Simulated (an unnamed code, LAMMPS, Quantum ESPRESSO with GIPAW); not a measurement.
# NMR parameters of a model of amorphous germanium-doped silica, Ge3Si13O32

Aim: build a small model, relax it by DFT, and compute the NMR parameters of every atom, sorted by its surroundings. The system is an amorphous germanium-doped silica of 48 atoms, Ge3Si13O32.

### 1. A classical quench

A glass has no crystal structure to start from, so one is made by melting and cooling.

13 SiO2 and 3 GeO2 are placed at random in a cube, melted at 3000 K and cooled at 20 K/ps under a pair potential with partial charges, then annealed from 600 K and put through a short minimisation. The parameters are a working set for making starting structures, not a validated force field for this composition.

File glass.data:

```
glass

48 atoms
3 atom types

0 8.9876 xlo xhi
0 8.9876 ylo yhi
0 8.9876 zlo zhi

Masses

1 28.085 # Si
2 72.630 # Ge
3 15.999 # O

Atoms # charge

1 1 2.4000 0.9873 7.0348 5.3245
2 1 2.4000 3.3010 8.3368 4.5162
3 1 2.4000 3.4848 3.0867 6.2902
4 1 2.4000 7.1766 8.4468 3.1632
5 1 2.4000 1.1105 1.7049 3.3000
6 1 2.4000 4.0802 4.4352 3.5550
7 1 2.4000 3.4935 4.6072 1.1839
8 1 2.4000 0.3429 0.3125 7.0209
9 1 2.4000 7.3384 1.2141 5.7943
10 1 2.4000 8.2620 5.6169 5.3391
11 1 2.4000 5.0741 7.5128 6.2985
12 1 2.4000 7.9846 4.3921 2.2596
13 1 2.4000 8.1145 3.1265 4.2282
14 2 2.4000 1.5089 1.8071 1.2726
15 2 2.4000 5.2619 8.8501 4.4123
16 2 2.4000 2.6689 1.3199 7.0929
17 3 -1.2000 0.7604 3.9816 4.9263
18 3 -1.2000 2.5096 4.5184 7.8378
19 3 -1.2000 7.3966 3.5250 5.7844
20 3 -1.2000 0.7746 7.4642 3.2076
21 3 -1.2000 6.5044 4.8317 8.4078
22 3 -1.2000 1.1422 4.4805 1.1758
23 3 -1.2000 8.1362 7.2153 1.6998
24 3 -1.2000 6.9079 1.0866 0.2788
[... 21 lines left out ...]
46 3 -1.2000 3.1695 6.9881 3.1096
47 3 -1.2000 1.9678 7.8490 1.8741
48 3 -1.2000 6.0414 1.7110 2.0306
```

File in.glass:

```
units metal
atom_style charge
boundary p p p
read_data glass.data
pair_style hybrid/overlay coul/dsf 0.25 8.0 pedone 5.5
pair_coeff * * coul/dsf
pair_coeff 1 1 pedone 0 1 1 20 # Si-Si
pair_coeff 1 2 pedone 0 1 1 20 # Si-Ge
pair_coeff 1 3 pedone 0.340554 2.0067 2.1 1 # Si-O
pair_coeff 2 2 pedone 0 1 1 20 # Ge-Ge
pair_coeff 2 3 pedone 0.158118 2.29423 2.261313 5 # Ge-O
pair_coeff 3 3 pedone 0.042395 1.379316 3.618701 22 # O-O
neigh_modify every 1 delay 0 check yes one 4000
minimize 1e-6 1e-6 300 3000
reset_timestep 0
timestep 0.001
velocity all create 3000 5497 mom yes rot yes
thermo_style custom step temp pe press vol density
thermo 5000
fix 1 all nvt temp 3000 3000 0.1
run 20000
unfix 1
timestep 0.002
thermo 5625
dump 1 all custom 13500 quench.dump id type xs ys zs
dump_modify 1 sort id
fix 2 all nvt temp 3000 300 0.1
run 67500
unfix 2
undump 1
thermo 2500
fix 3 all npt temp 600 300 0.1 iso 1.0 1.0 1.0
run 15000
unfix 3
fix 4 all box/relax iso 0.0
minimize 1e-10 1e-8 2000 20000
write_dump all custom final.dump id type xs ys zs modify sort id
```

The run is started by

```console
> lmp -in in.glass -log none -nocite
```

Numbers of over 12 decimals in the logs are rounded to 6 here.

Log:

```text
LAMMPS
  orthogonal box = (0 0 0) to (8.9876 8.9876 8.9876)
  48 atoms
   Step          Temp          E_pair         E_mol          TotEng         Press
         0   0             -256.67078      0             -256.67078      372178.79
       129   0             -835.57623      0             -835.57623     -40995.441
129 steps with 48 atoms
Minimization stats:
  Stopping criterion = linesearch alpha is zero
  Energy initial, next-to-last, final =
     -256.670780729067  -835.576234753543  -835.576234753543
   Step          Temp          PotEng         Press          Volume        Density
         0   3000          -835.57623     -14180.822      725.99095      2.5044784
      5000   3052.1096     -821.37976     -2117.2746      725.99095      2.5044784
     10000   3012.3857     -817.70924     -40746.744      725.99095      2.5044784
     15000   3101.8137     -821.161        64016.979      725.99095      2.5044784
     20000   3768.981      -822.29112      71301.228      725.99095      2.5044784
20000 steps with 48 atoms
   Step          Temp          PotEng         Press          Volume        Density
     20000   3768.981      -822.29112      71301.228      725.99095      2.5044784
     22500   3277.2733     -822.478        27388.757      725.99095      2.5044784
     28125   2584.0414     -824.76097     -22269.628      725.99095      2.5044784
     33750   2562.1744     -824.5321      -60532.659      725.99095      2.5044784
     39375   2090.2782     -823.88025     -47668.843      725.99095      2.5044784
     45000   1425.9722     -828.03975     -75846.691      725.99095      2.5044784
     50625   1912.9405     -832.64617     -56421.66       725.99095      2.5044784
     56250   1650.5076     -832.1791      -64747.575      725.99095      2.5044784
     61875   1181.5992     -833.52663     -98451.425      725.99095      2.5044784
     67500   1063.2065     -833.87002     -70808.905      725.99095      2.5044784
     73125   769.3102      -835.33887     -77414.092      725.99095      2.5044784
     78750   582.40347     -837.91825     -81066.997      725.99095      2.5044784
     84375   457.32533     -839.32018     -81773.728      725.99095      2.5044784
     87500   279.32827     -839.81354     -91622.848      725.99095      2.5044784
67500 steps with 48 atoms
   Step          Temp          PotEng         Press          Volume        Density
     87500   279.32827     -839.81354     -91622.848      725.99095      2.5044784
     90000   530.13664     -841.24587     -2212.9818      643.16336      2.8270091
     92500   630.50616     -842.24172     -13985.602      637.87778      2.8504343
     95000   400.26701     -842.53254      910.8669       638.19923      2.8489985
     97500   381.8558      -842.79914      13027.724      641.24861      2.8354505
    100000   324.11968     -843.45676      15345.733      630.55072      2.8835566
    102500   267.84688     -843.22596     -33375.841      647.46488      2.8082275
15000 steps with 48 atoms
WARNING: Energy due to 1 extra global DOFs will be included in minimizer energies
   Step          Temp          PotEng         Press          Volume        Density
    102500   267.84688     -843.22596     -33375.841      647.46488      2.8082275
    102672   267.84688     -844.83971      2855.6145      632.39844      2.8751315
172 steps with 48 atoms
Minimization stats:
  Stopping criterion = energy tolerance
  Energy initial, next-to-last, final =
     -843.225962974663  -844.839710492089  -844.839710561024
```

### 2. DFT relaxation

NMR parameters follow bond lengths and angles closely, so the start is relaxed by DFT first. Cell and atoms are free.

This step: DFT, PBE, plane waves, PAW, scalar-relativistic, relaxation; PAW set soft_1 (unnamed code).

File input.yaml:

```yaml
crystal:
  lattice:
    - [8.583483901, 0.0, 0.0]
    - [0.0, 8.583483901, 0.0]
    - [0.0, 0.0, 8.583483901]
  atoms:
    - { symbol: Ge, position: [0.177941, 0.498816, 0.114366] }
    - { symbol: Ge, position: [0.629826, 0.835718, 0.339175] }
    - { symbol: Ge, position: [0.247959, 0.217569, 0.856627] }
    - { symbol: Si, position: [0.252928, 0.723995, 0.698198] }
    - { symbol: Si, position: [0.27936, 0.940774, 0.397814] }
    - { symbol: Si, position: [0.545299, 0.285669, 0.645663] }
    - { symbol: Si, position: [0.767559, 0.444864, 0.892727] }
    - { symbol: Si, position: [0.078584, 0.243428, 0.381088] }
    - { symbol: Si, position: [0.669292, 0.493272, 0.387531] }
    - { symbol: Si, position: [0.490063, 0.666125, 0.993352] }
    - { symbol: Si, position: [0.00722, 0.943162, 0.852056] }
    - { symbol: Si, position: [0.692819, 0.974843, 0.669189] }
    - { symbol: Si, position: [0.988773, 0.812557, 0.186801] }
    - { symbol: Si, position: [0.529645, 0.018673, 0.00184] }
    - { symbol: Si, position: [0.787966, 0.231661, 0.166368] }
    - { symbol: Si, position: [0.978026, 0.494268, 0.596511] }
    - { symbol: O, position: [0.143641, 0.58739, 0.614649] }
    - { symbol: O, position: [0.639842, 0.340095, 0.800433] }
    - { symbol: O, position: [0.859559, 0.93976, 0.741938] }
    - { symbol: O, position: [0.204923, 0.11175, 0.406087] }
    - { symbol: O, position: [0.647575, 0.139473, 0.583487] }
    - { symbol: O, position: [0.358041, 0.585985, 0.095677] }
    - { symbol: O, position: [0.973818, 0.922791, 0.034041] }
    - { symbol: O, position: [0.926397, 0.180639, 0.282394] }
    - { symbol: O, position: [0.19363, 0.380205, 0.953741] }
    - { symbol: O, position: [0.364943, 0.106884, 0.987456] }
    - { symbol: O, position: [0.848943, 0.331757, 0.018028] }
    - { symbol: O, position: [0.59071, 0.641869, 0.31973] }
    - { symbol: O, position: [0.844413, 0.536345, 0.463998] }
    - { symbol: O, position: [0.655464, 0.578329, 0.968174] }
    - { symbol: O, position: [0.145913, 0.382528, 0.273829] }
    - { symbol: O, position: [0.662793, 0.109443, 0.098441] }
    - { symbol: O, position: [0.663019, 0.851306, 0.539153] }
    - { symbol: O, position: [0.524531, 0.838891, 0.056919] }
    - { symbol: O, position: [0.39886, 0.684414, 0.816377] }
    - { symbol: O, position: [0.019032, 0.319313, 0.540877] }
    - { symbol: O, position: [0.09316, 0.103572, 0.820746] }
    - { symbol: O, position: [0.563213, 0.420475, 0.522077] }
    - { symbol: O, position: [0.033312, 0.639169, 0.121536] }
    - { symbol: O, position: [0.37197, 0.252032, 0.702846] }
    - { symbol: O, position: [0.455106, 0.941582, 0.334078] }
    - { symbol: O, position: [0.887586, 0.500799, 0.760866] }
    - { symbol: O, position: [0.128842, 0.809543, 0.808121] }
    - { symbol: O, position: [0.694874, 0.361547, 0.262336] }
    - { symbol: O, position: [0.586435, 0.995052, 0.823044] }
    - { symbol: O, position: [0.292351, 0.850137, 0.563969] }
    - { symbol: O, position: [0.143845, 0.851267, 0.293604] }
    - { symbol: O, position: [0.822721, 0.834729, 0.270043] }
  symmetry: { detect: false }
kpoints:
  mp_grid: { grid: [2, 2, 2] }
scf:
  occupations: { method: fermi_dirac, width: 0.05 }
hamiltonian:
  xc: pbe
  pseudopotentials: { kind: paw, paw: { folder: soft_1 } }
output:
  forces: true
  stress: true
relax:
  f_tol: 0.04
  max_steps: 100
  escape_saddle: false
  cell: { stress_tol: 0.4, fix: [] }
```

The run is started by

```console
> dft run input.yaml --threads 6 --pin off --max-ram 15360MiB --backend cpu --events-out ev --progress --plain --runs-dir out
```

Log:

```text
Engine: dft, x86_64-unknown-linux-gnu
Pseudopotentials: kind: paw
Pseudopotential: Ge, paw, valence charge 14, recommended cutoff 420 eV (normal), soft_1/Ge.paw
Pseudopotential: Si, paw, valence charge 4, recommended cutoff 420 eV (normal), soft_1/Si.paw
Pseudopotential: O, paw, valence charge 6, recommended cutoff 420 eV (normal), soft_1/O.paw
Functional definition: PBE
  parameter kappa = 0.804
  parameter beta = 0.066725
  exchange = pbe_x(kappa = kappa, mu = beta*pi^2/3)
  correlation = pbe_c(beta = beta)
Crystal: 48 atoms, lattice volume = 632.398 Å³
Basis set: ecut = 420 eV, 12293 PW (Γ), exchange–correlation on 120×120×120 points (8 copies of the dense FFT grid, shifted against one another)
Bands: 191, of which v1, the nominal top of the filled ones, is band 143 counted from 1 (142 counted from 0)
Symmetry: 1 space group operations
k-points: 8
Non-local potential: Ge, projectors of the file, l = 0: 2, l = 1: 2, l = 2: 3, l = 3: 1
Non-local potential: Si, projectors of the file, l = 0: 2, l = 1: 2, l = 2: 1
Non-local potential: O, projectors of the file, l = 0: 2, l = 1: 2, l = 2: 1
PAW form: soft (Blöchl's): semilocal exchange-correlation on the pseudo side does not see the compensation charge
PAW one-centre angular grid: Ge, 590 points (default); XC on 64 Gauss nodes
PAW one-centre angular grid: Si, 110 points (default); XC on 64 Gauss nodes
PAW one-centre angular grid: O, 110 points (default); XC on 64 Gauss nodes
Initial density: superposition of atomic densities (chi_scale 0.1, normalization cell, long waves kept (reshape's long-wave potential 0.37 eV rms))
Initial wavefunctions: pseudopotential atomic-orbital guess
Functional: x = pbe(κ = 0.804, μ = 0.219515), c = pbe(β = 0.066725)
SCF iter   1: F=—  HF=-39372.318877 eV  |F-HF|=—  |Δ(HF+E_count)|=         —  Δρ=1.28e-1  dr2=9.04e1  ethr=3.10e-3  ⟨swp⟩=6.0  Hψ=7298  notcnv=0  defer=104
preconditioner: auto → Resta (q_TF=auto, 2.390 Å⁻¹)  ε∞=2.8  [insulator: Δε(μ)=4.713 eV  Ē_g=17.402 eV  σ=0.050 eV  W_gap=1.00  n_scr=146 (ndim 8)  ℏωp=23.6 eV  f_vac=0.066  D(μ)=0.00/eV (n_scr^D=0)  ε∞_Penn≈2.8]
SCF iter   2: F=—  HF=-39346.867709 eV  |F-HF|=—  |Δ(HF+E_count)|=    2.55e1  Δρ=4.46e-2  dr2=6.40e0  ethr=3.10e-3  ⟨swp⟩=3.0  Hψ=3260  notcnv=0  defer=340
SCF iter   3: F=—  HF=-39345.866299 eV  |F-HF|=—  |Δ(HF+E_count)|=    1.00e0  Δρ=2.05e-2  dr2=1.75e0  ethr=2.24e-3  ⟨swp⟩=3.0  Hψ=1251  notcnv=0  defer=340
SCF iter   4: F=—  HF=-39345.759470 eV  |F-HF|=—  |Δ(HF+E_count)|=   1.07e-1  Δρ=3.62e-3  dr2=6.78e-2  ethr=6.13e-4  ⟨swp⟩=2.6  Hψ=2674  notcnv=0  defer=341
SCF iter   5: F=—  HF=-39345.759506 eV  |F-HF|=—  |Δ(HF+E_count)|=   3.67e-5  Δρ=1.56e-3  dr2=1.44e-2  ethr=2.37e-5  ⟨swp⟩=2.0  Hψ=2663  notcnv=0  defer=341
SCF iter   6: F=—  HF=-39345.773062 eV  |F-HF|=—  |Δ(HF+E_count)|=   1.36e-2  Δρ=5.90e-4  dr2=1.98e-3  ethr=5.02e-6  ⟨swp⟩=2.0  Hψ=2000  notcnv=0  defer=341
SCF iter   7: F=—  HF=-39345.774037 eV  |F-HF|=—  |Δ(HF+E_count)|=   9.76e-4  Δρ=2.06e-4  dr2=2.83e-4  ethr=6.94e-7  ⟨swp⟩=2.0  Hψ=2331  notcnv=0  defer=341
SCF iter   8: F=—  HF=-39345.774255 eV  |F-HF|=—  |Δ(HF+E_count)|=   2.18e-4  Δρ=6.98e-5  dr2=3.16e-5  ethr=9.91e-8  ⟨swp⟩=2.0  Hψ=1959  notcnv=0  defer=341
SCF iter   9: F=—  HF=-39345.774169 eV  |F-HF|=—  |Δ(HF+E_count)|=   8.64e-5  Δρ=4.76e-5  dr2=1.05e-5  ethr=1.11e-8  ⟨swp⟩=2.0  Hψ=2332  notcnv=0  defer=341
SCF iter  10: F=—  HF=-39345.774167 eV  |F-HF|=—  |Δ(HF+E_count)|=   2.06e-6  Δρ=1.07e-5  dr2=6.14e-7  ethr=3.66e-9  ⟨swp⟩=2.0  Hψ=2331  notcnv=0  defer=341
SCF iter  11: F=-39345.774168 eV  HF=-39345.774167 eV  |F-HF|=4.62e-8  |Δ(HF+E_count)|=   6.78e-7  Δρ=3.81e-6  dr2=8.33e-8  ethr=3.50e-11  ⟨swp⟩=5.0  Hψ=5508  notcnv=0
SCF 1 converged in 11 iterations: F = -39345.774168 eV  dr2 = 8.33e-8
[... from here on, the SCF cycles and remarks between the steps are left out, and one step in 2 is shown ...]
[...]
Fermi energy:    4.773510 eV
--- Per-component energies (eV) ---
  E_band       = -1719.333618
  E_kinetic    = 6326.342287
  E_local      = -25002.025609  (includes V_loc(G=0)·N_el)
  E_nonlocal   = 2635.761369
  E_hartree    = 10217.068474
  E_xc         = -3243.560354
  E_vxc        = -3746.381170  (∫ρ·V_xc dr)
  E_paw        = -17955.645676  (= ΣΔE_a)
  E_vpaw       = -2367.192538  (= ΣTr[D̂ρ^β])
  E_aug_tail   = 0.026154  (compensation charges beyond the density's cutoff)
  E_ewald      = -12327.417277
  E_smearing   = -0.000000  (= −TS)
  E_closure    = 0.000000  (closes the sum)
  Σ components = -39349.450633   (vs F -39349.450633, Δ=0.00e0)
--- Forces (eV/Å), atoms counted from 1 ---
  atom   1  Ge    -0.00115285     0.01418541     0.02015854
  atom   2  Ge    -0.00760953    -0.00060609    -0.00220103
  atom   3  Ge     0.02063243    -0.00429984     0.00222275
  atom   4  Si    -0.00984997     0.00136070     0.00497008
  atom   5  Si     0.00528820     0.00670024    -0.01425874
  atom   6  Si     0.00873039     0.00607147    -0.00253027
  atom   7  Si    -0.01175753     0.01082465    -0.01100497
  atom   8  Si     0.00535857     0.01558292    -0.01296718
  atom   9  Si    -0.00329882    -0.00394162    -0.00337301
  atom  10  Si    -0.00010125    -0.00616138     0.00099809
  atom  11  Si     0.01367037    -0.00093069     0.00722539
  atom  12  Si    -0.00466292     0.00476667     0.00832218
  atom  13  Si     0.00244322    -0.00913502    -0.00545835
  atom  14  Si    -0.00842820    -0.00119332    -0.00497273
[...]
atom  44  O      0.00822266    -0.00606183    -0.00443566
  atom  45  O      0.00200699    -0.01059310     0.02039628
  atom  46  O     -0.00329066    -0.00444293     0.00260890
  atom  47  O     -0.00828853     0.00348170    -0.00134435
  atom  48  O      0.00877041     0.00618365    -0.00835677
  max |Σ_I F_I| component: 1.22e-5 eV/Å
--- Stress (GPa, compression-positive) ---
       -0.078672      -0.032871       0.001956
       -0.032867      -0.091671       0.017418
        0.001962       0.017425      -0.073771
  P = ⅓ Tr σ = -0.0814 GPa (-0.814 kbar)
--- Relaxed structure (9 steps of the walk, 9 accepted, 2 SCFs on fresh bases) ---
  F+E_penalty+E_count = -39349.45063297 eV   max|allowed force component| = 2.063e-2 eV/Å   (the final SCF, on the basis selected at the relaxed cell)
  cell:  # Å, volume = 642.2869 Å³
    - [8.138031, 0.092916, -0.046953]
    - [0.092916, 8.979716, -0.097392]
    - [-0.046953, -0.097392, 8.791509]
  atoms:
    - { symbol: Ge, position: [0.193816, 0.499850, 0.106536] }
    - { symbol: Ge, position: [0.626535, 0.807399, 0.368129] }
    - { symbol: Ge, position: [0.258449, 0.215392, 0.884890] }
    - { symbol: Si, position: [0.243432, 0.738494, 0.683099] }
    - { symbol: Si, position: [0.274645, 0.935325, 0.380544] }
    - { symbol: Si, position: [0.533413, 0.274126, 0.660644] }
    - { symbol: Si, position: [0.754552, 0.438797, 0.889488] }
    - { symbol: Si, position: [0.108859, 0.256683, 0.361464] }
    - { symbol: Si, position: [0.647912, 0.476035, 0.414363] }
    - { symbol: Si, position: [0.484112, 0.679451, 0.951990] }
    - { symbol: Si, position: [0.013305, 0.953811, 0.863597] }
    - { symbol: Si, position: [0.697488, 0.988655, 0.668205] }
    - { symbol: Si, position: [0.980302, 0.797070, 0.174810] }
    - { symbol: Si, position: [0.548017, 0.018651, 0.000113723] }
    - { symbol: Si, position: [0.781708, 0.247610, 0.171372] }
    - { symbol: Si, position: [0.977265, 0.485640, 0.598636] }
    - { symbol: O, position: [0.119224, 0.610659, 0.617706] }
    - { symbol: O, position: [0.613068, 0.328822, 0.822911] }
    - { symbol: O, position: [0.886636, 0.962047, 0.720278] }
    - { symbol: O, position: [0.223750, 0.111330, 0.399941] }
    - { symbol: O, position: [0.652788, 0.144336, 0.579956] }
    - { symbol: O, position: [0.368635, 0.606961, 0.080582] }
    - { symbol: O, position: [0.939851, 0.888908, 0.019403] }
    - { symbol: O, position: [0.947307, 0.198676, 0.265839] }
    - { symbol: O, position: [0.196580, 0.398757, 0.932337] }
    - { symbol: O, position: [0.381035, 0.121862, 1.021480] }
    - { symbol: O, position: [0.837232, 0.353918, 0.033652] }
    - { symbol: O, position: [0.557448, 0.624450, 0.346988] }
    - { symbol: O, position: [0.827190, 0.530396, 0.480776] }
    - { symbol: O, position: [0.664422, 0.595103, 0.941347] }
[...]
- { symbol: O, position: [0.661869, 0.346574, 0.282836] }
    - { symbol: O, position: [0.588599, 1.008690, 0.819810] }
    - { symbol: O, position: [0.282420, 0.845154, 0.540660] }
    - { symbol: O, position: [0.142805, 0.859111, 0.263825] }
    - { symbol: O, position: [0.818420, 0.821887, 0.280802] }
[key lines of the parts left out:]
SCF converged after 4 iterations
Free energy (F): -39349.450633 eV
```

Elapsed: 1.7 min, on 6 threads; peak memory 3.7 GiB.

Step by step:

| step | energy less that of the first step (eV) | largest force component (eV/Å) | pressure (GPa) | volume (Å³) |
| --- | --- | --- | --- | --- |
| 1 | 0.0000 | 2.8833 | 5.79 | 632.40 |
| 2 | -1.6593 | 2.1654 | 2.60 | 643.31 |
| 3 | -3.3012 | 0.5864 | 0.73 | 640.48 |
| 4 | -3.5121 | 0.7682 | 0.02 | 639.98 |
| 5 | -3.5669 | 0.2912 | 0.06 | 641.50 |
| 6 | -3.5880 | 0.1042 | -0.04 | 641.09 |
| 7 | -3.5927 | 0.0638 | 0.00 | 640.58 |
| 8 | -3.5939 | 0.0113 | 0.00 | 640.53 |
| 9* | -3.6699 | 0.0113 | 0.17 | 640.53 |
| 10 | -3.6714 | 0.0204 | -0.08 | 642.29 |
| 11* | -3.6765 | 0.0206 | -0.08 | 642.29 |

Relaxation steps marked * repeat the geometry before them on a plane-wave basis chosen anew for their cell, so energy and pressure can jump there.

| cell as run | before | after | change |
| --- | --- | --- | --- |
| a (Å) | 8.583 | 8.139 | -5.2 % |
| b (Å) | 8.583 | 8.981 | +4.6 % |
| c (Å) | 8.583 | 8.792 | +2.4 % |
| α (°) | 90.00 | 91.26 | +1.4 % |
| β (°) | 90.00 | 90.64 | +0.7 % |
| γ (°) | 90.00 | 88.75 | -1.4 % |
| volume (Å³/atom) | 13.17 | 13.38 | +1.6 % |

The atoms that moved most (Å, as changes of fractional coordinates times the final cell):

| atom | dx | dy | dz | length |
| --- | --- | --- | --- | --- |
| O37 | -0.177 | 0.175 | 0.583 | 0.634 |
| O31 | 0.514 | -0.024 | -0.100 | 0.524 |
| O23 | -0.279 | -0.306 | -0.124 | 0.432 |
| O43 | 0.275 | 0.290 | 0.074 | 0.406 |
| O28 | -0.274 | -0.162 | 0.243 | 0.400 |
| Si10 | -0.045 | 0.123 | -0.365 | 0.388 |
| O36 | 0.323 | 0.123 | -0.132 | 0.370 |
| Ge2 | -0.031 | -0.257 | 0.257 | 0.365 |

(Continued in part 2 of 3.)

[Banner, clock, file and message-heading lines were taken out of the pw.x and gipaw.x logs.]

[Logs are printed without paths, hosts, clocks, repeated set-up lines and the standing remarks that a program may print on its own settings, such as how far it seeks lower states.]

[Hosts, paths, dates, database ids (printed as entryN), source tags and the programs' standing remarks are cut or masked in the printed files.]

[Where a shifted k mesh is named, it is that of the shielding runs; field gradients and relaxations by the unnamed code can have run on the unshifted mesh.]

[This study's Quantum ESPRESSO runs used a patched development version (8.0dev).]
